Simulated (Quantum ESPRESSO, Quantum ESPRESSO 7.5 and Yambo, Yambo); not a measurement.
# Excitons of SiC (P6_3mc) on ever denser meshes

Wanted: excitons and ε₂ of SiC (P6_3mc), with cost.

Calculated with Quantum ESPRESSO 7.5 and Yambo 5.3.0; PBE and many-body steps on it, plane waves.

This is a report of a sequence of runs, with most program output left out.

**1. The starting structure**

The structure is hexagonal, space group P6_3mc (No. 186). The conventional cell has a = 3.074 Å, b = 3.074 Å, c = 5.045 Å, α = 90.00°, β = 90.00°, γ = 120.00°. Nearest to Si lie 4 C at 1.88 to 1.90 Å. Nearest to C lie 4 Si at 1.88 to 1.90 Å. Farther neighbours are not listed.

The cell and positions are those that the Materials Project relaxed with its own functionals (PBE, PBE+U or r2SCAN), kept fixed.

**2. Empty states on the mesh, 3×3×4 mesh, 101 bands**

This step: Quantum ESPRESSO 7.5; DFT, PBE, plane waves, norm-conserving pseudopotentials.

The sums over transitions need many empty states on a uniform mesh; this step solves for them.

Contents of pw.in:

```
&control
  calculation = 'nscf'
  prefix = 'x'
  outdir = 'o'
  pseudo_dir = 'pseudo'
/
&system
  ibrav = 0
  nat = 4
  ntyp = 2
  ecutwfc = 74.0
  nbnd = 101
  force_symmorphic = .true.
/
&electrons
  conv_thr = 1e-9
  electron_maxstep = 80
  diago_full_acc = .true.
  diago_thr_init = 5e-6
/
ATOMIC_SPECIES
  Si 28.085 Si.upf
  C 12.011 C.upf
CELL_PARAMETERS angstrom
  3.0735139282 0.0000000000 0.0000000000
  -1.5367569641 2.6617411407 0.0000000000
  0.0000000000 0.0000000000 5.0452477100
ATOMIC_POSITIONS crystal
  Si 0.3333333333 0.6666666667 0.4996024000
  Si 0.6666666667 0.3333333333 0.9996024000
  C 0.3333333333 0.6666666667 0.8753976000
  C 0.6666666667 0.3333333333 0.3753976000
K_POINTS automatic
  3 3 4 0 0 0
```

Run with:

```bash
$ OMP_NUM_THREADS=1 mpirun -n 4 pw.x -nk 4 -in pw.in > pw.out
```

Elapsed: 6.5 s, on 4 MPI ranks of Arm Neoverse V1, shared host; peak memory 0.29 GiB.

This step gave:

| Item | Value |
| --- | --- |
| gap | 2.275 eV |
| k of the valence top | 0, 0, 0 |
| k of the conduction bottom | 0.3333, 0.3333, 0 |
| least direct gap | 4.293 eV |
| k points computed | 10 |
| lowest point of the top converged band, above the valence top | 81.2868 eV |

On this mesh the gap is 2.275 eV.

The density comes from a self-consistent run that is not shown.

**3. Conversion and set-up**

This step: Yambo 5.3.0; conversion and set-up on PBE, plane waves, norm-conserving pseudopotentials.

The states are converted to the many-body program's format and the q mesh is built.

Run with:

```bash
$ (cd o/x.save; p2y > p2y.log; mv SAVE ../..); yambo > setup.log
```

Hardware: 1 MPI rank.

**4. Screening and self-energy, 3×3×4 mesh, 101 bands, screening to 163.3 eV**

Now the one-shot GW correction: screening in the RPA, then the self-energy of the levels asked for.

This step: G0W0 on PBE, plane waves, norm-conserving pseudopotentials.

Contents of gw1.in:

```
HF_and_locXC
gw0
dyson
ppa
em1d
rim_cut
RandQpts= 1000000
RandGvec= 1 RL
EXXRLvcs= 74 Ry
VXCRLvcs= 296 Ry
Chimod= "HARTREE"
% BndsRnXp
 1 | 101 |
%
NGsBlkXp= 12 Ry
% LongDrXp
 1 | 1 | 1 |
%
% GbndRnge
 1 | 101 |
%
DysSolver= "n"
ExtendOut
PPAPntXp= 27.21138 eV
% QPkrange
 1 | 1 | 7 | 10 |
 7 | 7 | 7 | 10 |
 4 | 4 | 7 | 10 |
%
```

Run with:

```bash
$ OMP_NUM_THREADS=1 mpirun -n 4 yambo -F gw1.in -J gw1 -C gw1 > gw1.log
```

This step gave:

| Property | Result |
| --- | --- |
| G0W0 gap on the points computed | 2.886 eV |
| starting gap on the mesh | 2.275 eV |
| k of the valence top | 0, 0, 0 |
| k of the conduction bottom | 0.3333, 0.3333, 0 |
| least direct G0W0 gap on the computed points | 5.158 eV |

The gap on the mesh goes from 2.28 eV to 2.89 eV, a correction of +0.61 eV.

The gap opens by 0.610 eV; the next steps shift the empty bands rigidly by 0.865 eV, the correction at the start's least direct gap.

**5. Empty states on the mesh, 3×3×4 mesh, 17 bands**

This step: Quantum ESPRESSO 7.5; DFT, PBE, plane waves, norm-conserving pseudopotentials.

pw.in: that of step 2 with these lines changed.

```diff
@@ -11,3 +11,3 @@
   ecutwfc = 74.0
-  nbnd = 101
+  nbnd = 17
   force_symmorphic = .true.
```

Run with:

```bash
$ OMP_NUM_THREADS=1 mpirun -n 4 pw.x -nk 4 -in pw.in > pw.out
```

It took 1.5 s on 4 MPI ranks; peak memory 0.05 GiB; 5.7 s of CPU time.

This step gave:

```
gap                                                           : 2.275 eV
k of the valence top                                          : 0, 0, 0
k of the conduction bottom                                    : 0.3333, 0.3333, 0
least direct gap                                              : 4.293 eV
k points computed                                             : 10
lowest point of the top converged band, above the valence top : 11.44 eV
```

On this mesh the gap is 2.275 eV.

**6. Conversion and set-up**

This step: Yambo 5.3.0; conversion and set-up on PBE, plane waves, norm-conserving pseudopotentials.

Run with:

```bash
$ (cd o/x.save; p2y > p2y.log; mv SAVE ../..); yambo > setup.log
```

**7. Excitons**

Light makes an electron and a hole together. The Bethe-Salpeter equation adds their screened attraction and their exchange, in a window of bands around the gap.

This step: Bethe-Salpeter equation on PBE with a scissors shift, plane waves, norm-conserving pseudopotentials.

Contents of bse3.in:

```
optics
bss
bse
em1s
dipoles
rim_cut
RandQpts= 1000000
RandGvec= 1 RL
Chimod= "HARTREE"
BSKmod= "SEX"
BSEmod= "resonant"
BSSmod= "d"
BSENGexx= 20 Ry
BSENGBlk= 4 Ry
% BSEQptR
 1 | 1 |
%
% BSEBands
 3 | 12 |
%
% BEnRange
 0 | 7 | eV
%
% BDmRange
 0.1 | 0.1 | eV
%
BEnSteps= 141
% BLongDir
 1 | 0 | 0 |
%
% BndsRnXs
 1 | 17 |
%
NGsBlkXs= 4 Ry
% LongDrXs
 1 | 1 | 1 |
%
% KfnQP_E
 0.865 | 1.0 | 1.0 |
%
WRbsWF
FFTGvecs= 33 Ry
```

Run with:

```bash
$ OMP_NUM_THREADS=1 mpirun -n 4 yambo -F bse3.in -J bse3 -C bse3 > bse3.log
```

Hardware: 4 MPI ranks.

This step gave:

| Quantity | Value |
| --- | --- |
| transitions in the window | 864 |
| direct gap of the transition levels | 5.158 eV |
| lowest state | 4.595 eV |
| first strong exciton (over a fiftieth of the strongest listed) | 4.862 eV |
| binding of the lowest state below the direct gap | 0.5635 eV |
| Coulomb term of one mesh cell | 0.3961 eV |

The binding is 1.4 times the screened Coulomb term of one mesh cell (0.40 eV), so it is not shown settled.

The lowest state lies at 4.595 eV, 0.564 eV under the direct gap.

Lines within 3 meV are set at the lowest of them, and the highest group, which the list may cut short, is left out. Lines of the exciton spectrum (strongest = 100):

```
position (eV)  lines merged  strength, relative
        4.595             2                 0.0
        4.650             1                 0.0
        4.861             2                 5.4
        4.870             1                 0.0
        5.192             2                 0.3
        5.211             1                 0.0
        5.228             1                 3.7
        5.233             2                 100
        5.239             2                  29
        5.247             1                 0.1
        5.256             2                  37
        5.264             1                 0.3
        5.329             4                 9.3
        5.389             1                 0.0
```

The ε₂ has structure finer than the step of the table below, so its rows give means over 0.2 eV, whole bins alone (the curve runs from 0 to 7 eV). Peaks (eV: height): BSE 5.85: 172; no electron-hole interaction 6.95: 70.9.

Field along x; broadening 0.1 eV; transition window only. Limits: finite bands, cutoff and mesh; coarse k mesh; exciton not shown settled in the k mesh. ε₂ against photon energy; means over each step:

```
photon energy (eV)     BSE  no electron-hole interaction
               0.2  0.0814                        0.0554
               0.4  0.0873                        0.0587
               0.6  0.0938                        0.0623
               0.8   0.101                        0.0662
               1.0   0.109                        0.0706
               1.2   0.119                        0.0753
               1.4   0.129                        0.0806
               1.6   0.141                        0.0865
               1.8   0.155                        0.0930
               2.0   0.171                         0.100
               2.2   0.190                         0.109
               2.4   0.212                         0.118
               2.6   0.239                         0.129
               2.8   0.270                         0.141
               3.0   0.309                         0.155
               3.2   0.357                         0.172
               3.4   0.418                         0.191
               3.6   0.496                         0.214
               3.8   0.599                         0.243
               4.0   0.741                         0.277
               4.2   0.945                         0.320
               4.4    1.26                         0.376
               4.6    1.81                         0.451
               4.8    3.07                         0.559
               5.0    5.85                         0.733
               5.2    17.0                          1.10
               5.4    18.2                          2.63
               5.6    32.4                          4.50
               5.8     127                          4.11
               6.0    64.5                          3.09
               6.2    29.7                          4.61
               6.4    21.0                          11.7
               6.6    12.1                          33.3
               6.8    11.5                          61.8
```

The program warns that the window of bands cuts a degenerate level, which breaks the symmetry of states and spectrum.

**8. Triplet (no exchange term)**

bse4.in, as its differences from bse3.in of step 7:

```diff
@@ -12,3 +12,3 @@
 BSSmod= "d"
-BSENGexx= 20 Ry
+BSENGexx= 1 RL
 BSENGBlk= 4 Ry
```

Run with:

```bash
$ OMP_NUM_THREADS=1 mpirun -n 4 yambo -F bse4.in -J bse4,bse3_W -C bse4 > bse4.log
```

The lowest triplet lies at 4.504 eV; without spin-orbit coupling triplets are dark, so no spectrum is read.

The program warns that the window of bands cuts a degenerate level, which breaks the symmetry of states and spectrum.

**9. Empty states on the mesh, 6×6×4 mesh, 17 bands**

This step: Quantum ESPRESSO 7.5; DFT, PBE, plane waves, norm-conserving pseudopotentials.

pw.in: that of step 5 with these lines changed.

```diff
@@ -33,2 +33,2 @@
 K_POINTS automatic
-  3 3 4 0 0 0
+  6 6 4 0 0 0
```

Run with:

```bash
$ OMP_NUM_THREADS=1 mpirun -n 4 pw.x -nk 4 -in pw.in > pw.out
```

Run time: 2.3 s. Hardware: 4 MPI ranks; peak memory 0.2 GiB.

Numbers from this step:

* gap: 2.275 eV
* k of the valence top: 0, 0, 0
* k of the conduction bottom: 0.3333, 0.3333, 0
* least direct gap: 3.985 eV
* k points computed: 24
* lowest point of the top converged band, above the valence top: 11.13 eV

On this mesh the gap is 2.275 eV.

**10. Conversion and set-up**

This step: Yambo 5.3.0; conversion and set-up on PBE, plane waves, norm-conserving pseudopotentials.

Run with:

```bash
$ (cd o/x.save; p2y > p2y.log; mv SAVE ../..); yambo > setup.log
```

**11. k mesh (6×6×4)**

This step: Bethe-Salpeter equation on PBE with a scissors shift, plane waves, norm-conserving pseudopotentials.

bse6.in, as its differences from bse4.in of step 8:

```diff
@@ -12,3 +12,3 @@
 BSSmod= "d"
-BSENGexx= 1 RL
+BSENGexx= 20 Ry
 BSENGBlk= 4 Ry
```

Run with:

```bash
$ OMP_NUM_THREADS=1 mpirun -n 4 yambo -F bse6.in -J bse6 -C bse6 > bse6.log
```

Numbers from this step:

* transitions in the window: 3456
* direct gap of the transition levels: 4.850 eV
* lowest state: 4.538 eV
* first strong exciton (over a fiftieth of the strongest listed): 5.251 eV
* binding of the lowest state below the direct gap: 0.3125 eV
* Coulomb term of one mesh cell: 0.3237 eV

The binding is 0.97 times the screened Coulomb term of one mesh cell (0.32 eV), so it is not shown settled.

The lowest state lies at 4.538 eV, 0.312 eV under the direct gap.

The program warns that the window of bands cuts a degenerate level, which breaks the symmetry of states and spectrum.

**12. Triplet (no exchange term)**

bse7.in, as its differences from bse6.in of step 11:

```diff
@@ -12,3 +12,3 @@
 BSSmod= "d"
-BSENGexx= 20 Ry
+BSENGexx= 1 RL
 BSENGBlk= 4 Ry
```

Run with:

```bash
$ OMP_NUM_THREADS=1 mpirun -n 4 yambo -F bse7.in -J bse7,bse6_W -C bse7 > bse7.log
```

Hardware: 4 MPI ranks.

The lowest triplet lies at 4.523 eV; without spin-orbit coupling triplets are dark, so no spectrum is read.

The program warns that the window of bands cuts a degenerate level, which breaks the symmetry of states and spectrum.

**13. Empty states on the mesh, 9×9×6 mesh, 17 bands**

This step: Quantum ESPRESSO 7.5; DFT, PBE, plane waves, norm-conserving pseudopotentials.

pw.in: that of step 9 with these lines changed.

```diff
@@ -33,2 +33,2 @@
 K_POINTS automatic
-  6 6 4 0 0 0
+  9 9 6 0 0 0
```

Run with:

```bash
$ OMP_NUM_THREADS=1 mpirun -n 4 pw.x -nk 4 -in pw.in > pw.out
```

The job ended after 4.7 s (4 MPI ranks; peak memory 0.21 GiB).

Numbers from this step:

```
gap                                                           : 2.275 eV
k of the valence top                                          : 0, 0, 0
k of the conduction bottom                                    : 0.3333, 0.3333, 0
least direct gap                                              : 4.020 eV
k points computed                                             : 62
lowest point of the top converged band, above the valence top : 11.05 eV
```

On this mesh the gap is 2.275 eV.

**14. Conversion and set-up**

This step: Yambo 5.3.0; conversion and set-up on PBE, plane waves, norm-conserving pseudopotentials.

Run with:

```bash
$ (cd o/x.save; p2y > p2y.log; mv SAVE ../..); yambo > setup.log
```

**15. k mesh (9×9×6)**

This step: Bethe-Salpeter equation on PBE with a scissors shift, plane waves, norm-conserving pseudopotentials.

bse9.in, as its differences from bse7.in of step 12:

```diff
@@ -12,3 +12,3 @@
 BSSmod= "d"
-BSENGexx= 1 RL
+BSENGexx= 20 Ry
 BSENGBlk= 4 Ry
@@ -18,3 +18,3 @@
 % BSEBands
- 3 | 12 |
+ 6 | 10 |
 %
```

Run with:

```bash
$ OMP_NUM_THREADS=1 mpirun -n 4 yambo -F bse9.in -J bse9 -C bse9 > bse9.log
```

This step gave:

```yaml
transitions_in_the_window: 2916
direct_gap_of_the_transition_levels: 4.885 eV
lowest_state: 4.639 eV
first_strong_exciton_over_a_fiftieth_of_the_strongest_listed: 4.958 eV
binding_of_the_lowest_state_below_the_direct_gap: 0.2459 eV
coulomb_term_of_one_mesh_cell: 0.2228 eV
```

The binding is 1.1 times the screened Coulomb term of one mesh cell (0.22 eV), so it is not shown settled.

The lowest state lies at 4.639 eV, 0.246 eV under the direct gap.

The ε₂ has structure finer than the step of the table below, so its rows give means over 0.25 eV, whole bins alone (the curve runs from 0 to 7 eV). Peaks (eV: height): BSE 6.400: 31.7; no electron-hole interaction 6.800: 18.8.

Field along x; broadening 0.1 eV; transition window only. Limits: finite bands, cutoff and mesh; exciton not shown settled in the k mesh. Table of ε₂ by photon energy; means over each step:

```
photon energy (eV)     BSE  no electron-hole interaction
              0.25  0.0260                        0.0212
              0.50  0.0282                        0.0228
              0.75  0.0307                        0.0246
              1.00  0.0336                        0.0266
              1.25  0.0368                        0.0289
              1.50  0.0406                        0.0315
              1.75  0.0451                        0.0345
              2.00  0.0503                        0.0380
              2.25  0.0564                        0.0420
              2.50  0.0639                        0.0466
              2.75  0.0729                        0.0522
              3.00  0.0841                        0.0588
              3.25  0.0982                        0.0669
              3.50   0.116                        0.0768
              3.75   0.140                        0.0892
              4.00   0.174                         0.105
              4.25   0.222                         0.126
              4.50   0.297                         0.155
              4.75   0.438                         0.199
              5.00   0.799                         0.273
              5.25    1.73                         0.444
              5.50    5.57                         0.842
              5.75    6.29                          2.35
              6.00    8.26                          3.05
              6.25    18.2                          3.61
              6.50    26.5                          6.18
              6.75    15.9                          15.2
```

The window of bands is narrower than in the first exciton run, so this row is not like for like with it.

The program warns that the window of bands cuts a degenerate level, which breaks the symmetry of states and spectrum.

**16. Triplet (no exchange term)**

bse10.in, as its differences from bse9.in of step 15:

```diff
@@ -12,3 +12,3 @@
 BSSmod= "d"
-BSENGexx= 20 Ry
+BSENGexx= 1 RL
 BSENGBlk= 4 Ry
```

Run with:

```bash
$ OMP_NUM_THREADS=1 mpirun -n 4 yambo -F bse10.in -J bse10,bse9_W -C bse10 > bse10.log
```

The lowest triplet lies at 4.631 eV; without spin-orbit coupling triplets are dark, so no spectrum is read.

The program warns that the window of bands cuts a degenerate level, which breaks the symmetry of states and spectrum.

**17. Empty states on the mesh, 12×12×6 mesh, 17 bands**

This step: Quantum ESPRESSO 7.5; DFT, PBE, plane waves, norm-conserving pseudopotentials.

pw.in: that of step 13 with these lines changed.

```diff
@@ -33,2 +33,2 @@
 K_POINTS automatic
-  9 9 6 0 0 0
+  12 12 6 0 0 0
```

Run with:

```bash
$ OMP_NUM_THREADS=1 mpirun -n 4 pw.x -nk 4 -in pw.in > pw.out
```

Run time: 7.2 s. Hardware: 4 MPI ranks; peak memory 0.21 GiB.

This step gave:

| Quantity | Value |
| --- | --- |
| gap | 2.275 eV |
| k of the valence top | 0, 0, 0 |
| k of the conduction bottom | 0.3333, 0.3333, 0 |
| least direct gap | 3.985 eV |
| k points computed | 100 |
| lowest point of the top converged band, above the valence top | 10.38 eV |

On this mesh the gap is 2.275 eV.

**18. Conversion and set-up**

This step: Yambo 5.3.0; conversion and set-up on PBE, plane waves, norm-conserving pseudopotentials.

Run with:

```bash
$ (cd o/x.save; p2y > p2y.log; mv SAVE ../..); yambo > setup.log
```

**19. k mesh (12×12×6)**

This step: Bethe-Salpeter equation on PBE with a scissors shift, plane waves, norm-conserving pseudopotentials.

bse12.in, as its differences from bse10.in of step 16:

```diff
@@ -12,3 +12,3 @@
 BSSmod= "d"
-BSENGexx= 1 RL
+BSENGexx= 20 Ry
 BSENGBlk= 4 Ry
@@ -18,3 +18,3 @@
 % BSEBands
- 6 | 10 |
+ 7 | 10 |
 %
```

Run with:

```bash
$ OMP_NUM_THREADS=1 mpirun -n 4 yambo -F bse12.in -J bse12 -C bse12 > bse12.log
```

This step gave:

```yaml
transitions_in_the_window: 3456
direct_gap_of_the_transition_levels: 4.850 eV
lowest_state: 4.660 eV
first_strong_exciton_over_a_fiftieth_of_the_strongest_listed: 4.993 eV
binding_of_the_lowest_state_below_the_direct_gap: 0.1898 eV
coulomb_term_of_one_mesh_cell: 0.1847 eV
```

The binding is 1.0 times the screened Coulomb term of one mesh cell (0.18 eV), so it is not shown settled.

The lowest state lies at 4.660 eV, 0.190 eV under the direct gap.

The window of bands is narrower than in the first exciton run, so this row is not like for like with it.

The program warns that the window of bands cuts a degenerate level, which breaks the symmetry of states and spectrum.

**20. Triplet (no exchange term)**

bse13.in, as its differences from bse12.in of step 19:

```diff
@@ -12,3 +12,3 @@
 BSSmod= "d"
-BSENGexx= 20 Ry
+BSENGexx= 1 RL
 BSENGBlk= 4 Ry
```

Run with:

```bash
$ OMP_NUM_THREADS=1 mpirun -n 4 yambo -F bse13.in -J bse13,bse12_W -C bse13 > bse13.log
```

Hardware: 4 MPI ranks.

The lowest triplet lies at 4.655 eV; without spin-orbit coupling triplets are dark, so no spectrum is read.

The program warns that the window of bands cuts a degenerate level, which breaks the symmetry of states and spectrum.

**21. Empty states on the mesh, 12×12×8 mesh, 17 bands**

This step: Quantum ESPRESSO 7.5; DFT, PBE, plane waves, norm-conserving pseudopotentials.

pw.in: that of step 17 with these lines changed.

```diff
@@ -33,2 +33,2 @@
 K_POINTS automatic
-  12 12 6 0 0 0
+  12 12 8 0 0 0
```

Run with:

```bash
$ OMP_NUM_THREADS=1 mpirun -n 4 pw.x -nk 4 -in pw.in > pw.out
```

Elapsed: 9.2 s, on 4 MPI ranks; peak memory 0.21 GiB.

This step gave:

```yaml
gap: 2.275 eV
k_of_the_valence_top: 0, 0, 0
k_of_the_conduction_bottom: 0.3333, 0.3333, 0
least_direct_gap: 3.985 eV
k_points_computed: 131
lowest_point_of_the_top_converged_band_above_the_valence_top: 10.38 eV
```

On this mesh the gap is 2.275 eV.

[end of part 1 of 2]

[Paths, hosts, dates, memory and timing lines, banners, echoed tables and standing remarks are left out of the program output.]

[Logs are printed without paths, hosts, clocks, repeated set-up lines and the standing remarks that a program may print on its own settings, such as how far it seeks lower states.]

[Runs of the session that timed out or met a known fault of the program may be left out.]

[Hosts, paths, dates, database ids (printed as entryN), source tags and the programs' standing remarks are cut or masked in the printed files.]
